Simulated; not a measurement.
# 3-layer 1T-CdCl2 (AA) in a perpendicular field, part 2 of 3

Wanted: the out-of-plane response of the 3-layer 1T-CdCl2 (AA). A positive field points along +c.

Plane-wave DFT, PBE-D3(BJ), built-in PAW.

So far. Step 2 (Relaxing the slab): The lattice constant a goes from 3.910 to 3.852 Å.

## 3. Single point, field 0, start network

A sawtooth potential applies the field, turning back in the middle of the vacuum. With the dipole correction the typed value is the field outside the slab. The induced dipole is small, so the SCF threshold is tight.

The cell differs from the one that the last finished run ended in (c 54.167 → 32.629 Å).

The input, input.yaml:

```yaml
crystal:
  lattice:
    - [3.8522667191, 0.0, 0.0]
    - [-1.9261333596, 3.3361608409, 0.0]
    - [0.0, 0.0, 32.6290722407]
  atoms:
    - { symbol: Cl, position: [0.6666666667, 0.3333333333, 0.2758276403] }
    - { symbol: Cd, position: [0.0, 0.0, 0.32037065] }
    - { symbol: Cl, position: [0.3333333333, 0.6666666667, 0.3646565309] }
    - { symbol: Cl, position: [0.6666666667, 0.3333333333, 0.4557193689] }
    - { symbol: Cd, position: [0.0, 0.0, 0.5] }
    - { symbol: Cl, position: [0.3333333333, 0.6666666667, 0.5442806311] }
    - { symbol: Cl, position: [0.6666666667, 0.3333333333, 0.6353434691] }
    - { symbol: Cd, position: [0.0, 0.0, 0.67962935] }
    - { symbol: Cl, position: [0.3333333333, 0.6666666667, 0.7241723597] }
kpoints:
  mp_grid: { grid: [12, 12, 1] }
  band_path:
    path: [[0, 0, 0], [0.5, 0, 0], [0.33333333, 0.33333333, 0], [0, 0, 0]]
    npoints: 16
hamiltonian:
  xc: pbe
  dispersion: d3bj
scf:
  occupations: { method: fermi_dirac, width: 0.02585 }
  convergence: { dr2_threshold: 1.0e-10 }
efield:
  axis: 3
  dipole_correction: true
  ramp_position: 0.97
  ramp_width: 0.06
  amplitude: 0
output:
  dos: { projected: true, e_range: [-6, 5] }
  write_potential: true
  write_density: true
  volumetric_format: npy
  elf: true
```

Command:

```sh
$ dft run input.yaml --threads 4 --pin off --max-ram 8192MiB --backend cpu --events-out ev --progress --plain --runs-dir out
```

Numbers of over 12 decimals in the logs are rounded to 6 here.

The program printed:

```text
[...]
Crystal: 9 atoms, lattice volume = 419.342 Å³
Basis set: ecut = 420 eV, 8185 PW (Γ)
Bands: 62, of which v1, the nominal top of the filled ones, is band 51 counted from 1 (50 counted from 0)
Symmetry: 6 space group operations
k-points: 19 of 144 (time reversal used)
[...]
SCF iter   1: F=—  HF=-31252.150536 eV  |F-HF|=—  |Δ(HF+E_count)|=         —  Δρ=4.00e-4  dr2=9.00e-4  ethr=1.77e-3  p=0.000 e·Å  D=5.22e-14 V/Å  ΔV_dip=-0.00 eV  dr2_dipole=6.51e-10  V_vac-E_F(+/−)=6.16/6.16 eV  ⟨swp⟩=11.9  Hψ=6263  notcnv=0  defer=10
efield: sawtooth ramp at fractional position 0.9700 (set: `efield.ramp_position`, or a place that a band, a saddle search or an elastic batch's reference lends), width 0.0600; the density the first Hamiltonian is built on has a dipole p = 0.000 e·Å; the dipole correction subtracts the counter field D = 5.22e-14 V/Å, which shifts the + side's vacuum level by -0.00 eV against the − side's; the planar-averaged density in the ramp window peaks in size at 1.8e-6 e/Å³
[...]
SCF iter   2: F=—  HF=-31252.150890 eV  |F-HF|=—  |Δ(HF+E_count)|=   3.54e-4  Δρ=2.20e-4  dr2=1.40e-4  ethr=8.82e-7  p=0.000 e·Å  D=4.59e-6 V/Å  ΔV_dip=-0.00 eV  dr2_dipole=6.55e-10  V_vac-E_F(+/−)=6.12/6.12 eV  ⟨swp⟩=3.1  Hψ=2693  notcnv=0  defer=81
[...]
SCF iter   8: F=-31252.151076 eV  HF=-31252.151076 eV  |F-HF|=1.24e-10  |Δ(HF+E_count)|=  3.42e-10  Δρ=1.44e-7  dr2=8.33e-11  ethr=1.00e-12  p=0.000 e·Å  D=1.31e-7 V/Å  ΔV_dip=-0.00 eV  dr2_dipole=5.32e-13  V_vac-E_F(+/−)=6.09/6.09 eV  ⟨swp⟩=19.7  Hψ=5777  notcnv=0
SCF 1 converged in 8 iterations: F = -31252.151076 eV  dr2 = 8.33e-11
[...]
NSCF: frozen V_eff on 49 k-points
efield: sawtooth ramp at fractional position 0.9700 (kept from the solve that this one continues, or follows in the run), width 0.0600; the density the first Hamiltonian is built on has a dipole p = 0.000 e·Å; the dipole correction subtracts the counter field D = 1.31e-7 V/Å, which shifts the + side's vacuum level by -0.00 eV against the − side's; the planar-averaged density in the ramp window peaks in size at 7.7e-8 e/Å³
[...]
SCF converged after 8 iterations
Free energy (F): -31252.151076 eV
[...]
Internal energy: -31252.151076 eV  (E = F + TS)
E sigma→0 (E₀):  -31252.151076 eV
Fermi energy:    0.201325 eV
Dipole field:    D = -0.000001 V/Å  (p = -0.000001 e·Å, saw-weighted, corrected)
Work function:   Φ+ = 6.0927 eV   Φ− = 6.0927 eV
Levels:          The Fermi level and band energies are counted from a zero that moves with the ramp; work functions are not
[...]
--- Band table (eV; the first three rows and the last of 19) ---
  k-point 0: bands = [... 47 lower, -1.7171, -1.7171, -1.6867, -1.6867, 1.9933, 2.3255, 2.7267, 4.5601, ... 7 higher]
  k-point 1: bands = [... 47 lower, -1.8250, -1.7847, -1.7259, -1.6914, 2.2214, 2.5025, 2.8421, 4.7953, ... 7 higher]
  k-point 2: bands = [... 47 lower, -1.8129, -1.8009, -1.7440, -1.6995, 2.7337, 2.8933, 3.0850, 5.3095, ... 7 higher]
  k-point 18: bands = [... 47 lower, -1.9883, -1.9883, -1.7853, -1.7853, 3.5087, 3.6417, 3.7706, 6.6027, ... 7 higher]
```

It took 46 s on 4 threads of Intel Xeon at 2.50GHz (Skylake/Cascade Lake), shared host; peak memory 1.5 GiB.

Numbers from this step:

| Property | Result |
| --- | --- |
| dipole along the normal | -1.27e-6 e·Å |
| gap along the path | 3.680 eV |
| smallest direct gap along the path | 3.680 eV |
| ionisation energy, upper face | 7.981 eV |
| electron affinity, upper face | 4.301 eV |
| gap, the smaller of path and mesh | 3.680 eV |

Running mean over a fixed 2.8 Å (it still follows the layers) of the planar mean; the ramp of the sawtooth is left out. Electron's electrostatic potential energy less the Fermi level against z:

```
z (Å)  electron's electrostatic potential energy less the Fermi level (eV)
    4                                                                 6.09
    5                                                                 6.09
    6                                                                 6.08
    7                                                                 5.60
    8                                                                 2.32
    9                                                                -1.16
   10                                                                -3.76
   11                                                                -3.71
   12                                                               -0.866
   13                                                                 1.89
   14                                                                 1.45
   15                                                                -1.73
   16                                                                -3.87
   17                                                                -3.55
   18                                                               -0.367
   19                                                                 2.06
   20                                                                 1.12
   21                                                                -2.23
   22                                                                -3.86
   23                                                                -3.24
   24                                                                0.202
   25                                                                 3.73
   26                                                                 5.95
   27                                                                 6.09
   28                                                                 6.09
   29                                                                 6.09
```

The density of states has structure finer than the step of the table below, so its rows give means over 0.25 eV, whole bins alone (the curve runs from -6 to 3.79 eV). Peaks (eV: height): -5.040: 32.5, -2.420: 18.9, -2.140: 27.1, -2.090: 39.4, -1.970: 53.3, -1.920: 40.7, 3.240: 18.0.

Table of density of states by energy, zero at the Fermi level of the run, which the smearing sets inside the gap; means over each step:

```
energy (eV)  density of states (states/eV a cell)
      -5.50                                     0
      -5.25                                0.0795
      -5.00                                  13.7
      -4.75                                  7.43
      -4.50                                  4.14
      -4.25                                  6.10
      -4.00                                  6.76
      -3.75                                  6.95
      -3.50                                  10.1
      -3.25                                  13.9
      -3.00                                  12.2
      -2.75                                  8.42
      -2.50                                  9.61
      -2.25                                  15.5
      -2.00                                  29.7
      -1.75                                 0.143
      -1.50                                     0
      -1.25                                     0
      -1.00                                     0
      -0.75                                     0
      -0.50                                     0
      -0.25                                     0
       0.00                                     0
       0.25                                     0
       0.50                                     0
       0.75                                     0
       1.00                                     0
       1.25                                     0
       1.50                                     0
       1.75                                0.0229
       2.00                                 0.245
       2.25                                 0.547
       2.50                                 0.902
       2.75                                  1.94
       3.00                                  8.54
       3.25                                  10.2
       3.50                                  1.32
```

Projected DOS per atom over height of the atomic layer and energy from the Fermi level. Layers: Cl Cd Cl Cl Cd Cl Cl Cd Cl from below.

Values in states/eV, 22 rows by 9 columns, each cell a mean:
```
0.05 0.20 0.05 0.04 0.18 0.04 0.05 0.20 0.05
0.53 2.04 0.53 0.53 2.03 0.53 0.53 2.04 0.53
0.11 0.38 0.11 0.12 0.43 0.12 0.11 0.38 0.11
0.03 0.12 0.03 0.02 0.08 0.02 0.03 0.12 0.03
0.00 0.02 0.00 0.01 0.03 0.01 0.00 0.02 0.00
0.00 0.00 0.00 0.00 0.00 0.00 0.00 0.00 0.00
0.00 0.00 0.00 0.00 0.00 0.00 0.00 0.00 0.00
0.00 0.00 0.00 0.00 0.00 0.00 0.00 0.00 0.00
0.00 0.00 0.00 0.00 0.00 0.00 0.00 0.00 0.00
0.00 0.00 0.00 0.00 0.00 0.00 0.00 0.00 0.00
0.00 0.00 0.00 0.00 0.00 0.00 0.00 0.00 0.00
0.00 0.00 0.00 0.00 0.00 0.00 0.00 0.00 0.00
0.90 0.12 1.04 1.26 0.14 1.26 1.04 0.12 0.90
3.29 0.36 3.08 2.78 0.32 2.78 3.08 0.36 3.29
1.55 0.06 1.25 1.36 0.08 1.36 1.25 0.06 1.55
2.20 0.07 2.16 2.05 0.07 2.05 2.16 0.07 2.20
1.40 0.07 1.50 1.64 0.08 1.64 1.50 0.07 1.40
1.02 0.06 1.11 1.04 0.06 1.04 1.11 0.06 1.02
0.66 0.18 0.66 0.68 0.13 0.68 0.66 0.18 0.66
1.24 1.11 1.41 1.36 1.10 1.36 1.41 1.11 1.24
0.01 0.01 0.02 0.08 0.07 0.08 0.02 0.01 0.01
0.00 0.00 0.00 0.00 0.00 0.00 0.00 0.00 0.00
```
Columns: height of the atomic layer (Å) from 9 to 23.6 (not evenly spaced); rows upwards: energy from the Fermi level (eV) from -5.96 to 3.76.

The electronic bands at the labelled points (eV, zero at the Fermi level of the run, which the smearing sets inside the gap):

```
  point  band 48  band 49  band 50  band 51  band 52  band 53  band 54  band 55
      Γ    -1.92    -1.92    -1.89    -1.89     1.79     2.12     2.53     4.36
halfway    -2.04    -1.97    -1.96    -1.91     2.90     3.01     3.13     5.24
      M    -2.07    -2.06    -1.98    -1.91     2.85     2.91     3.01     5.08
halfway    -2.15    -2.14    -2.00    -1.96     3.21     3.22     3.23     5.64
      K    -2.19    -2.19    -1.99    -1.99     3.31     3.44     3.57     6.40
halfway    -2.22    -2.18    -1.98    -1.92     3.16     3.18     3.20     5.84
      Γ    -1.92    -1.92    -1.89    -1.89     1.79     2.12     2.53     4.36
```

Electrostatic potential energy in the ca plane at fractional y = 0.000, with atoms of Cd within 0.2 Å of it. With pseudopotentials it is smooth inside the atoms' cores, unlike the true potential.

Values in eV, 6 rows by 16 columns, each cell a mean:
```
  6   6   6   6   6   6   6   0 -22 -18   3   6   5  -3 -24 -13
  6   6   6   6   6   6   6   3  -5  -3   4   6   5   2  -7  -2
  6   6   6   6   6   6   5   2   3   3   2   5   4   2   3   2
  6   6   6   6   6   6   5   2   2   2   3   5   5   2   2   2
  6   6   6   6   6   6   6   2 -11  -8   4   6   5   1 -13  -5
  6   6   6   6   6   6   6   0 -23 -20   2   6   5  -4 -25 -16
```
Columns run along c (16.0 Å, from fractional 0.05 to 0.54 of the cell; values clipped at the 3rd and 97th percentile), rows up along a (3.9 Å). Atoms in or near the plane, at fractional coordinates: Cd at (0.32, 0.00), Cd at (0.50, 0.00).

Valence density in the ca plane at fractional y = 0.000, with atoms of Cd within 0.2 Å of it. It is the smooth field of the valence electrons, not physical close to the nuclei.

Values in e/Å³, 6 rows by 16 columns, each cell a mean:
```
 0  0  0  0  0  0  0  0  7  4  0  0  0  0  9  2
 0  0  0  0  0  0  0  0  0  0  0  0  0  0  1  0
 0  0  0  0  0  0  0  0  0  0  0  0  0  0  0  0
 0  0  0  0  0  0  0  0  0  0  0  0  0  0  0  0
 0  0  0  0  0  0  0  0  1  1  0  0  0  0  2  1
 0  0  0  0  0  0  0  0 10  7  0  0  0  0 13  3
```
Columns run along c (16.0 Å, from fractional 0.05 to 0.54 of the cell), rows up along a (3.9 Å). Atoms in or near the plane, at fractional coordinates: Cd at (0.32, 0.00), Cd at (0.50, 0.00).

ELF in the ca plane at fractional y = 0.000, with atoms of Cd within 0.2 Å of it. It is the smooth field of the valence electrons, not physical close to the nuclei.

Values, 6 rows by 16 columns, each cell a mean:
```
0.00 0.00 0.00 0.00 0.00 0.00 0.02 0.10 0.50 0.40 0.07 0.01 0.03 0.14 0.56 0.31
0.00 0.00 0.00 0.00 0.00 0.02 0.23 0.33 0.18 0.18 0.35 0.08 0.21 0.29 0.19 0.20
0.00 0.00 0.00 0.00 0.00 0.08 0.50 0.70 0.22 0.33 0.70 0.19 0.44 0.66 0.14 0.44
0.00 0.00 0.00 0.00 0.00 0.07 0.45 0.63 0.18 0.28 0.64 0.17 0.40 0.58 0.13 0.37
0.00 0.00 0.00 0.00 0.00 0.01 0.13 0.21 0.25 0.21 0.21 0.05 0.13 0.19 0.28 0.19
0.00 0.00 0.00 0.00 0.00 0.00 0.01 0.10 0.59 0.47 0.06 0.01 0.02 0.15 0.66 0.36
```
Columns run along c (16.0 Å, from fractional 0.05 to 0.54 of the cell), rows up along a (3.9 Å). Atoms in or near the plane, at fractional coordinates: Cd at (0.32, 0.00), Cd at (0.50, 0.00).

The gap is 3.68 eV, with the valence edge 7.98 eV and the conduction edge 4.30 eV under the upper vacuum level.

## 4. Single point, field 0.1 V/Å

input.yaml, as its differences from that of step 3:

```diff
@@ -29,7 +29,6 @@
   dipole_correction: true
-  ramp_position: 0.97
-  ramp_width: 0.06
-  amplitude: 0
+  ramp_position: 0.9608
+  ramp_width: 0.0785
+  amplitude: 0.1
 output:
-  dos: { projected: true, e_range: [-6, 5] }
   write_potential: true
@@ -37,2 +36 @@
   volumetric_format: npy
-  elf: true
```

The program printed:

```text
[...]
Crystal: 9 atoms, lattice volume = 419.342 Å³
Basis set: ecut = 420 eV, 8185 PW (Γ)
Bands: 62, of which v1, the nominal top of the filled ones, is band 51 counted from 1 (50 counted from 0)
Symmetry: 6 space group operations
k-points: 19 of 144 (time reversal used)
[...]
k-point 0: bands = [... 47 lower, -1.7362, -1.7362, -1.5192, -1.5192, 1.9366, 2.3389, 2.7677, 4.3970, ... 7 higher]
  k-point 1: bands = [... 47 lower, -1.8199, -1.7448, -1.6619, -1.5276, 2.1565, 2.5171, 2.8901, 4.6287, ... 7 higher]
  k-point 2: bands = [... 47 lower, -1.9472, -1.7623, -1.7492, -1.5442, 2.6390, 2.9082, 3.1629, 5.1388, ... 7 higher]
  k-point 18: bands = [... 47 lower, -2.0054, -1.9868, -1.7234, -1.6949, 3.4078, 3.6385, 3.8735, 6.5147, ... 7 higher]
[key lines of the parts left out:]
SCF converged after 11 iterations
Free energy (F): -31252.155291 eV
Fermi energy:    0.243018 eV
Dipole field:    D = 0.036375 V/Å  (p = 0.084297 e·Å, saw-weighted, corrected)
```

Elapsed: 52 s, on 4 threads; peak memory 1.3 GiB.

The dipole is 0.0843 e·Å, and the gap 3.456 eV.

## 5. Single point, field -0.1 V/Å

input.yaml, as its differences from that of step 4:

```diff
@@ -31,3 +31,3 @@
   ramp_width: 0.0785
-  amplitude: 0.1
+  amplitude: -0.1
 output:
```

The program printed:

```text
[...]
Crystal: 9 atoms, lattice volume = 419.342 Å³
Basis set: ecut = 420 eV, 8185 PW (Γ)
Bands: 62, of which v1, the nominal top of the filled ones, is band 51 counted from 1 (50 counted from 0)
Symmetry: 6 space group operations
k-points: 19 of 144 (time reversal used)
[...]
k-point 0: bands = [... 47 lower, -1.7360, -1.7360, -1.5189, -1.5189, 1.9368, 2.3391, 2.7679, 4.3972, ... 7 higher]
  k-point 1: bands = [... 47 lower, -1.8197, -1.7446, -1.6617, -1.5274, 2.1567, 2.5173, 2.8903, 4.6289, ... 7 higher]
  k-point 2: bands = [... 47 lower, -1.9470, -1.7621, -1.7490, -1.5440, 2.6392, 2.9084, 3.1631, 5.1390, ... 7 higher]
  k-point 18: bands = [... 47 lower, -2.0052, -1.9866, -1.7232, -1.6947, 3.4080, 3.6387, 3.8737, 6.5149, ... 7 higher]
[key lines of the parts left out:]
SCF converged after 11 iterations
Free energy (F): -31252.155291 eV
Fermi energy:    0.243226 eV
Dipole field:    D = -0.036376 V/Å  (p = -0.084298 e·Å, saw-weighted, corrected)
```

Run time: 58 s. Hardware: 4 threads; peak memory 1.3 GiB; 3.5 min of CPU time.

The dipole is -0.0843 e·Å, and the gap 3.456 eV.

## 6. Single point, field 0.2 V/Å

input.yaml, as its differences from that of step 5:

```diff
@@ -31,3 +31,3 @@
   ramp_width: 0.0785
-  amplitude: -0.1
+  amplitude: 0.2
 output:
```

The program printed:

```text
[...]
Crystal: 9 atoms, lattice volume = 419.342 Å³
Basis set: ecut = 420 eV, 8185 PW (Γ)
Bands: 62, of which v1, the nominal top of the filled ones, is band 51 counted from 1 (50 counted from 0)
Symmetry: 6 space group operations
k-points: 19 of 144 (time reversal used)
[...]
k-point 0: bands = [... 47 lower, -1.7301, -1.7301, -1.3238, -1.3238, 1.8050, 2.3566, 2.8752, 4.1998, ... 7 higher]
  k-point 1: bands = [... 47 lower, -1.7398, -1.7356, -1.4690, -1.3331, 2.0142, 2.5331, 3.0104, 4.4266, ... 7 higher]
  k-point 2: bands = [... 47 lower, -1.8581, -1.7595, -1.6289, -1.3517, 2.4692, 2.9145, 3.3213, 4.9109, ... 7 higher]
  k-point 18: bands = [... 47 lower, -2.0196, -1.9817, -1.5803, -1.5303, 3.2334, 3.6366, 4.0468, 6.3566, ... 7 higher]
[key lines of the parts left out:]
SCF converged after 11 iterations
Free energy (F): -31252.167937 eV
Fermi energy:    0.272858 eV
Dipole field:    D = 0.072764 V/Å  (p = 0.168626 e·Å, saw-weighted, corrected)
```

Wall time 55 s (4 threads); peak memory 1.3 GiB; 3.5 min of CPU time.

The dipole is 0.169 e·Å, and the gap 3.129 eV.

[end of part 2 of 3]

[Logs are printed without paths, hosts, clocks, repeated set-up lines and the standing remarks that a program may print on its own settings, such as how far it seeks lower states.]

[Hosts, paths, dates, database ids (printed as entryN), source tags and the programs' standing remarks are cut or masked in the printed files.]

[Maps of the electrostatic potential energy from the program leave out the sawtooth potential of an applied field or a dipole correction, so their vacuum need not be flat; planar profiles and work functions include it.]

[The density of states shown here was stored with 400 of the rows of the run's finer table, so its peaks can read low, often by over a quarter, or be missed, and its means over a window can be off by a tenth or more.]
